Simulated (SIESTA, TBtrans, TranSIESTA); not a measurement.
# Green-function transport: two Ca(111) faces with their outer planes 3.2 Å apart

Aim: the current through two Ca(111) faces with their outer planes 3.2 Å apart as the bias grows, with the potential solved under bias. The current runs along the third cell vector; the first and last atoms are layers of the leads.

Program: SIESTA 5.4.2, TranSIESTA 5.4.2 and TBtrans 5.4.2. Level of theory: PBE, numerical atomic orbitals (DZP), PseudoDojo norm-conserving files converted to PSML; Green functions with half-infinite leads, in the first sound run; inputs show where later runs differ. Results are calculated unless marked as measured.

## Step 1: Starting point

The cell holds 12 atoms: 12 Ca. Its edges and angles: a = 3.903 Å, b = 3.903 Å, c = 38.257 Å, α = 90.0°, β = 90.0°, γ = 60.0°. Regions: left electrode layer, 3 atoms (3 Ca); scattering region, 6 atoms (6 Ca); right electrode layer, 3 atoms (3 Ca). The structure's axis is c.

As a file:

```xyz
12
Lattice="3.9032 0.0000 0.0000 1.9516 3.3803 0.0000 0.0000 0.0000 38.2567" Properties=species:S:1:pos:R:3 pbc="T T T"
Ca    0.0000    0.0000    1.5935
Ca    1.9516    1.1268    4.7805
Ca    3.9032    2.2535    7.9674
Ca    0.0000    0.0000   11.1544
Ca    1.9516    1.1268   14.3414
Ca    3.9032    2.2535   17.5284
Ca    0.0000    0.0000   20.7284
Ca    1.9516    1.1268   23.9153
Ca    3.9032    2.2535   27.1023
Ca    0.0000    0.0000   30.2893
Ca    1.9516    1.1268   33.4762
Ca    3.9032    2.2535   36.6632
```

## Step 2: Bulk run of the lead

First the electrode alone: a periodic run of one principal layer, saved for the self-energies. Its Fermi level is the reference for all that follows.

The input, ELEC.fdf:

```
SystemLabel ELEC
NumberOfAtoms 3
NumberOfSpecies 1
%block ChemicalSpeciesLabel
  1 20 Ca
%endblock ChemicalSpeciesLabel
LatticeConstant 1.0 Ang
%block LatticeVectors
  3.903229 0.000000 0.000000
  1.951615 3.380296 0.000000
  0.000000 0.000000 9.560920
%endblock LatticeVectors
AtomicCoordinatesFormat Ang
%block AtomicCoordinatesAndAtomicSpecies
  0.000000 0.000000 1.593487 1
  1.951615 1.126765 4.780460 1
  3.903229 2.253531 7.967434 1
%endblock AtomicCoordinatesAndAtomicSpecies
XC.Functional GGA
XC.Authors PBE
PAO.BasisSize DZP
PAO.EnergyShift 0.01 Ry
PAO.SplitNorm 0.15
Mesh.Cutoff 300 Ry
ElectronicTemperature 300 K
Spin non-polarized
MaxSCFIterations 200
SCF.MustConverge true
SCF.DM.Tolerance 0.0001
SCF.H.Tolerance 0.001 eV
SCF.Mixer.Method Pulay
SCF.Mixer.Weight 0.05
SCF.Mixer.History 10
WriteMullikenPop 1
%block kgrid.MonkhorstPack
  8 0 0 0.0
  0 8 0 0.0
  0 0 10 0.0
%endblock kgrid.MonkhorstPack
Diag.ParallelOverK true
TS.HS.Save true
TS.DE.Save true
```

Launch:

```bash
$ OMP_NUM_THREADS=1 mpirun -n 4 siesta ELEC.fdf > main.lead.out
```

The log of the run:

```text
[set-up: chosen lines alone; mixer, timer, moment and ruler lines and repeats of a warning are left out throughout]
                           *  WELCOME TO SIESTA  *
reinit: Reading from file ELEC.fdf
reinit: System Label: ELEC
Semicore shell(s) with  8 electrons included in the valence for Ca
%block PAO.Basis                 # Define Basis set
# WARNING: This information might be incomplete!
Ca                    4                    # Species label, number of l-shells
 n=3   0   1                         # n, l, Nzeta
   3.189
   1.000
 n=4   0   2                         # n, l, Nzeta
   8.412      6.393
   1.000      1.000
 n=3   1   1                         # n, l, Nzeta
   3.626
   1.000
 n=4   1   1                         # n, l, Nzeta
   8.412
   1.000
%endblock PAO.Basis
siesta: System type = bulk
initatomlists: Number of atoms, orbitals, and projectors:      3    27    54
redata: Spin configuration                          = none
redata: Mesh Cutoff                                 =   300.0000 Ry
redata: Max. number of SCF Iter                     =      200
Total number of electrons:    30.000000
siesta: k-grid: Number of k-points = 360
Attempting to read DM from file... Failed...
InitMesh: MESH = 36 x 36 x 100 = 129600
InitMesh: Mesh cutoff (required, used) =   300.000   302.345 Ry
[...]
iscf     Eharris(eV)        E_KS(eV)     FreeEng(eV)     dDmax    Ef(eV) dHmax(eV)
   scf:    1    -3149.948983    -3156.139180    -3156.144256  0.453976 -3.015260  2.284363
   scf:    2    -3156.177379    -3156.158341    -3156.163428  0.010635 -3.021040  2.142447
   scf:    3    -3156.401813    -3156.292392    -3156.297595  0.144338 -3.104606  0.026425
   scf:    4    -3156.287525    -3156.290177    -3156.295389  0.018648 -3.119076  0.280747
   scf:    5    -3156.294271    -3156.292403    -3156.297604  0.016437 -3.110734  0.015495
   scf:    6    -3156.292416    -3156.292410    -3156.297611  0.000825 -3.110572  0.002522
mix: Pulay -- inversion failed, > SVD [rank/size] 3 / 5
   scf:    7    -3156.292410    -3156.292410    -3156.297611  0.000156 -3.110487  0.000029
   scf:    8    -3156.292410    -3156.292410    -3156.297611  0.000001 -3.110486  0.000026
SCF Convergence by DM+H criterion
max |DM_out - DM_in|         :     0.0000007185
max |H_out - H_in|      (eV) :     0.0000261076
SCF cycle converged after 8 iterations
[...]
siesta: E_KS(eV) =            -3156.2924
[...]
Max    0.000479    constrained
[...]
siesta: Final energy (eV):
siesta:  Band Struct. =    -806.712752
siesta:       Kinetic =    1058.421541
siesta:       Hartree =     788.598044
siesta:         Edftu =       0.000000
siesta:       Eso     =       0.000000
siesta:    Ext. field =       0.000000
siesta:         Exch. =    -551.104997
siesta:         Corr. =     -40.062578
siesta:     Bulk bias =       0.000000
siesta:   Exch.-corr. =    -591.167575
siesta:  Ion-electron =   -2885.791706
siesta:       Ion-ion =   -1526.352713
siesta:       Ekinion =       0.000000
siesta: D3 dispersion =       0.000000
siesta:         Total =   -3156.292410
siesta:         Fermi =      -3.110486
[...]
WARNING: BASIS_ENTHALPY and BASIS_HARRIS_ENTHALPY files are deprecated. They will be removed in future releases.
[...]
Mulliken Atomic Populations:
Atom #   charge [q] valence [e]  Species
     1     0.000008    9.999992  Ca
     2    -0.000016   10.000016  Ca
     3     0.000008    9.999992  Ca
--------------------
 Total     0.000000
[...]
Job completed
Job completed
```

Run time: 2.6 s. Hardware: 4 MPI ranks of Arm Neoverse V1, shared host; peak memory 0.65 GiB.

Numbers from this step:

* free energy: -3156.2976 eV
* Fermi energy: -3.110 eV
* orbitals: 27
* largest coupling past the next principal layer: 0 eV

SIESTA lists orbital radii in bohr. The longest on the lead's atoms, 8.41 bohr, is 4.45 Å, so two such orbitals overlap up to 8.90 Å; the nearest atoms of layers two apart are 12.95 Å apart. The projectors of the pseudopotentials let the Hamiltonian reach a little farther than the overlap.

The open system couples each principal layer to its neighbours alone. The stored Hamiltonian has no element past the next layer.

## Step 3: The junction at zero bias

This step: PBE, numerical atomic orbitals (DZP), PseudoDojo norm-conserving files converted to PSML; open system by non-equilibrium Green functions (TranSIESTA 5.4.2).

Now the junction itself. A periodic cycle gives a start, then the density is found from Green functions with open boundaries, summed on a complex contour that starts below the deepest valence shell.

The input, DEV.fdf:

```
SystemLabel DEV
NumberOfAtoms 12
NumberOfSpecies 1
%block ChemicalSpeciesLabel
  1 20 Ca
%endblock ChemicalSpeciesLabel
LatticeConstant 1.0 Ang
%block LatticeVectors
  3.903229 0.000000 0.000000
  1.951615 3.380296 0.000000
  0.000000 0.000000 38.256708
%endblock LatticeVectors
AtomicCoordinatesFormat Ang
%block AtomicCoordinatesAndAtomicSpecies
  0.000000 0.000000 1.593487 1
  1.951615 1.126765 4.780460 1
  3.903229 2.253531 7.967434 1
  0.000000 0.000000 11.154407 1
  1.951615 1.126765 14.341381 1
  3.903229 2.253531 17.528354 1
  0.000000 0.000000 20.728354 1
  1.951615 1.126765 23.915328 1
  3.903229 2.253531 27.102301 1
  0.000000 0.000000 30.289275 1
  1.951615 1.126765 33.476248 1
  3.903229 2.253531 36.663222 1
%endblock AtomicCoordinatesAndAtomicSpecies
XC.Functional GGA
XC.Authors PBE
PAO.BasisSize DZP
PAO.EnergyShift 0.01 Ry
PAO.SplitNorm 0.15
Mesh.Cutoff 300 Ry
ElectronicTemperature 300 K
Spin non-polarized
MaxSCFIterations 200
SCF.MustConverge true
SCF.DM.Tolerance 0.002
SCF.H.Tolerance 0.03 eV
TS.SCF.DM.Tolerance 0.0001
TS.SCF.H.Tolerance 2.205e-04 Ry
SCF.Mixer.Method Pulay
SCF.Mixer.Weight 0.05
SCF.Mixer.History 10
WriteMullikenPop 1
%block kgrid.MonkhorstPack
  8 0 0 0.0
  0 8 0 0.0
  0 0 2 0.0
%endblock kgrid.MonkhorstPack
%block TS.Elecs
  Left
  Right
%endblock TS.Elecs
%block TS.Elec.Left
  HS ELEC.TSHS
  DM-init bulk
  chemical-potential Left
  semi-inf-direction -A3
  electrode-position 1
  bulk true
  Eta 0.0001 eV
  Out-of-core true
  tbt.Out-of-core false
%endblock TS.Elec.Left
%block TS.Elec.Right
  HS ELEC.TSHS
  DM-init bulk
  chemical-potential Right
  semi-inf-direction +A3
  electrode-position end -1
  bulk true
  Eta 0.0001 eV
  Out-of-core true
  tbt.Out-of-core false
%endblock TS.Elec.Right
%block TS.ChemPots
  Left
  Right
%endblock TS.ChemPots
%block TS.ChemPot.Left
  mu V/2
  contour.eq
    begin
      C-Left
      T-Left
    end
%endblock TS.ChemPot.Left
%block TS.Contour.C-Left
  part circle
  from -70.0 eV + V/2 to -10 kT + V/2
  points 40
  method g-legendre
%endblock TS.Contour.C-Left
%block TS.Contour.T-Left
  part tail
  from prev to inf
  points 10
  method g-fermi
%endblock TS.Contour.T-Left
%block TS.ChemPot.Right
  mu -V/2
  contour.eq
    begin
      C-Right
      T-Right
    end
%endblock TS.ChemPot.Right
%block TS.Contour.C-Right
  part circle
  from -70.0 eV - V/2 to -10 kT - V/2
  points 40
  method g-legendre
%endblock TS.Contour.C-Right
%block TS.Contour.T-Right
  part tail
  from prev to inf
  points 10
  method g-fermi
%endblock TS.Contour.T-Right
TS.Elecs.Neglect.Principal true
TS.Contours.Eq.Pole 2.5 eV
%block TS.Contours.nEq
  neq
%endblock TS.Contours.nEq
%block TS.Contour.nEq.neq
  part line
  from -|V|/2 - 5 kT to |V|/2 + 5 kT
  delta 0.02 eV
  method mid-rule
%endblock TS.Contour.nEq.neq
Diag.ParallelOverK true
SaveElectrostaticPotential true
DM.UseSaveDM true
SolutionMethod transiesta
TS.Voltage 0 eV
TS.SCF.dQ.Converge false
TS.Contours.nEq.Eta 0.005 eV
```

Launch:

```bash
$ OMP_NUM_THREADS=1 mpirun -n 4 siesta DEV.fdf > main.scf0.out
```

The log of the run:

```text
[set-up: chosen lines alone; mixer, timer, moment and ruler lines and repeats of a warning are left out throughout]
                           *  WELCOME TO SIESTA  *
reinit: Reading from file DEV.fdf
reinit: System Label: DEV
Semicore shell(s) with  8 electrons included in the valence for Ca
# WARNING: This information might be incomplete!
siesta: System type = bulk
initatomlists: Number of atoms, orbitals, and projectors:     12   108   216
redata: Spin configuration                          = none
redata: Mesh Cutoff                                 =   300.0000 Ry
redata: Max. number of SCF Iter                     =      200
Total number of electrons:   120.000000
siesta: k-grid: Number of k-points = 77
Electrode: Left has very few k-points in the semi-infinite direction, at least 20 is recommended.
ts: Voltage                                         =    0.0000 Volts
ts: Electronic temperature                          =  300.000000 K
ts: Solution method                                 =    BTD
ts:           >> Electrodes <<
ts: >> Left
ts:   Semi-infinite direction for electrode         = negative wrt. E3
ts:   Chemical shift                                =    0.000000 eV
ts:   Electronic temperature                        =  300.000000 K
ts:   Bulk H, S in electrode region                 =    T
ts: >> Right
ts:   Semi-infinite direction for electrode         = positive wrt. E3
ts:   Chemical shift                                =    0.000000 eV
ts:   Electronic temperature                        =  300.000000 K
ts:   Bulk H, S in electrode region                 =    T
ts:            >> Residual contour <<
ts:    Number of poles                              =   16
ts:          >> Equilibrium contour <<
 Left principal cell is perfect!
 Right principal cell is perfect!
Attempting to read DM, EDM from TSDE file... Failed...
Attempting to read DM from file... Failed...
transiesta: Initialization run using siesta
InitMesh: MESH = 36 x 36 x 400 = 518400
InitMesh: Mesh cutoff (required, used) =   300.000   302.139 Ry
[...]
iscf     Eharris(eV)        E_KS(eV)     FreeEng(eV)     dDmax    Ef(eV) dHmax(eV)
   scf:    1   -12599.891909   -12624.586072   -12624.599299  0.456751 -3.000303  2.729944
   scf:    2   -12624.738792   -12624.662710   -12624.675899  0.011108 -3.027148  2.533391
   scf:    3   -12625.276659   -12625.025974   -12625.038942  0.104942 -3.232525  5.101037
   scf:    4   -12625.288715   -12625.198855   -12625.211722  0.079577 -3.429889  0.319527
   scf:    5   -12625.199547   -12625.199348   -12625.212215  0.001807 -3.431062  0.095416
   scf:    6   -12625.199295   -12625.199327   -12625.212195  0.001033 -3.435438  0.092104
   scf:    7   -12625.199415   -12625.199398   -12625.212272  0.003057 -3.436536  0.050602
   scf:    8   -12625.198334   -12625.198936   -12625.211814  0.005746 -3.465239  0.081519
   scf:    9   -12625.199168   -12625.199053   -12625.211932  0.000578 -3.464724  0.068120
   scf:   10   -12625.199733   -12625.199433   -12625.212316  0.004027 -3.454835  0.005485
   scf:   11   -12625.199438   -12625.199436   -12625.212318  0.000335 -3.455069  0.000686
SCF Convergence by DM+H criterion
max |DM_out - DM_in|         :     0.0003347652
max |H_out - H_in|      (eV) :     0.0006864124
SCF cycle converged after 11 iterations
[...]
*  WELCOME TO TRANSIESTA  *
[...]
transiesta: Initializing bulk DM in electrodes.
[...]
transiesta: Charge distribution, target =    120.00000
Total charge                  [Q]  :    119.98857
Device                        [D]  :     59.78829
Left                          [E1] :    29.77699
Left                 / device [C1] :     0.21164
Right                         [E2] :    29.77699
Right                / device [C2] :     0.21164
Other                         [O]  :      0.22301
Excess charge                [dQ]  : -1.14304E-02
ts-q:         D        E1        C1        E2        C2         dQ
ts-q:    59.807    29.777     0.245    29.777     0.245  0.729E-01
[...]
iscf     Eharris(eV)        E_KS(eV)     FreeEng(eV)     dDmax    Ef(eV) dHmax(eV)
ts-scf:    1   -15285.374638   -15284.866037   -15284.866037  0.018787 -3.455069  1.007743
ts-q:    59.636    29.777     0.180    29.777     0.180 -0.226E+00
ts-scf:    2   -15280.420787   -15283.190427   -15283.190427  0.045967 -3.455069  4.304945
ts-q:    59.783    29.777     0.222    29.777     0.222  0.407E-02
ts-scf:    3   -15285.600373   -15284.438700   -15284.438700  0.040115 -3.455069  0.478534
ts-q:    59.775    29.777     0.226    29.777     0.226  0.422E-02
ts-scf:    4   -15284.515969   -15284.478224   -15284.478224  0.005212 -3.455069  0.025687
ts-q:    59.776    29.777     0.224    29.777     0.224  0.123E-02
ts-scf:    5   -15284.422970   -15284.451155   -15284.451155  0.000888 -3.455069  0.021974
ts-q:    59.776    29.777     0.224    29.777     0.224  0.165E-02
ts-scf:    6   -15284.456075   -15284.453540   -15284.453540  0.000152 -3.455069  0.017519
ts-q:    59.778    29.777     0.225    29.777     0.225  0.547E-02
ts-scf:    7   -15284.497014   -15284.474661   -15284.474661  0.001034 -3.455069  0.040531
ts-q:    59.771    29.777     0.214    29.777     0.214 -0.250E-01
ts-scf:    8   -15284.031641   -15284.262537   -15284.262537  0.005277 -3.455069  0.328749
ts-q:    59.774    29.777     0.218    29.777     0.218 -0.133E-01
ts-scf:    9   -15284.431737   -15284.344645   -15284.344645  0.002036 -3.455069  0.187390
ts-q:    59.777    29.777     0.222    29.777     0.222 -0.212E-02
ts-scf:   10   -15284.493278   -15284.417033   -15284.417033  0.001687 -3.455069  0.048970
ts-q:    59.777    29.777     0.224    29.777     0.224  0.266E-02
ts-scf:   11   -15284.493693   -15284.454566   -15284.454566  0.001050 -3.455069  0.005992
mix: Pulay -- inversion failed, > SVD [rank/size] 6 / 9
ts-q:    59.777    29.777     0.224    29.777     0.224  0.215E-02
ts-scf:   12   -15284.447199   -15284.450974   -15284.450974  0.000092 -3.455069  0.000096
SCF Convergence by DM+H criterion
max |DM_out - DM_in|         :     0.0000924789
max |H_out - H_in|      (eV) :     0.0000963290
     Q(TS) - Q(dev)          :     0.0021531996
SCF cycle converged after 12 iterations
[...]
siesta: E_KS(eV) =           -12625.2194
[...]
Max    0.022840    constrained
[...]
Max    0.022840    constrained
[...]
transiesta: Charge distribution, target =    120.00000
Total charge                  [Q]  :    120.00215
Device                        [D]  :     59.77731
Left                          [E1] :    29.77699
Left                 / device [C1] :     0.22393
Right                         [E2] :    29.77699
Right                / device [C2] :     0.22393
Other                         [O]  :      0.22301
Excess charge                [dQ]  :  2.15320E-03
[...]
siesta: Final energy (eV):
siesta:  Band Struct. =   -3269.629321
siesta:       Kinetic =    4233.599159
siesta:       Hartree =    3112.148275
siesta:         Edftu =       0.000000
siesta:       Eso     =       0.000000
siesta:    Ext. field =       0.000000
siesta:         Exch. =   -2204.413633
siesta:         Corr. =    -160.249744
siesta:     Bulk bias =       0.000000
siesta:   Exch.-corr. =   -2364.663377
siesta:  Ion-electron =  -11501.378197
siesta:       Ion-ion =   -6104.925222
siesta:       Ekinion =       0.000000
siesta: D3 dispersion =       0.000000
siesta:         Total =  -12625.219362
ts:         E-dN  =       0.000000
ts:     Band Stru =   -1632.407075
ts:       Kinetic =    2117.961919
ts:      Ion-elec =  -12044.972568
ts:         Total =  -15284.450974
siesta:         Fermi =      -3.455069
[...]
WARNING: BASIS_ENTHALPY and BASIS_HARRIS_ENTHALPY files are deprecated. They will be removed in future releases.
[...]
Mulliken Atomic Populations:
Atom #   charge [q] valence [e]  Species
     1     0.000008    9.999992  Ca
     2    -0.000129   10.000129  Ca
     3    -0.000337   10.000337  Ca
     4    -0.000291   10.000291  Ca
     5    -0.000214   10.000214  Ca
     6    -0.000114   10.000114  Ca
     7    -0.000114   10.000114  Ca
     8    -0.000214   10.000214  Ca
     9    -0.000291   10.000291  Ca
    10    -0.000337   10.000337  Ca
    11    -0.000129   10.000129  Ca
    12     0.000008    9.999992  Ca
--------------------
 Total    -0.002153
[...]
Job completed
Job completed
```

It took 17 s on 4 MPI ranks; peak memory 0.8 GiB.

This step gave:

```
orbitals                         : 108
excess charge of the open region : 0.00215 e
```

The open region is not held to a fixed charge; it ends 0.0022 electron over neutrality, which is small.

(Continued in part 2 of 4.)

[Logs are printed without paths, hosts, clocks, repeated set-up lines and the standing remarks that a program may print on its own settings, such as how far it seeks lower states.]

[Hosts, paths, dates, database ids (printed as entryN), source tags and the programs' standing remarks are cut or masked in the printed files.]

[The hand estimate by Mott's formula is printed only where it lies within 25 % of the full integral.]
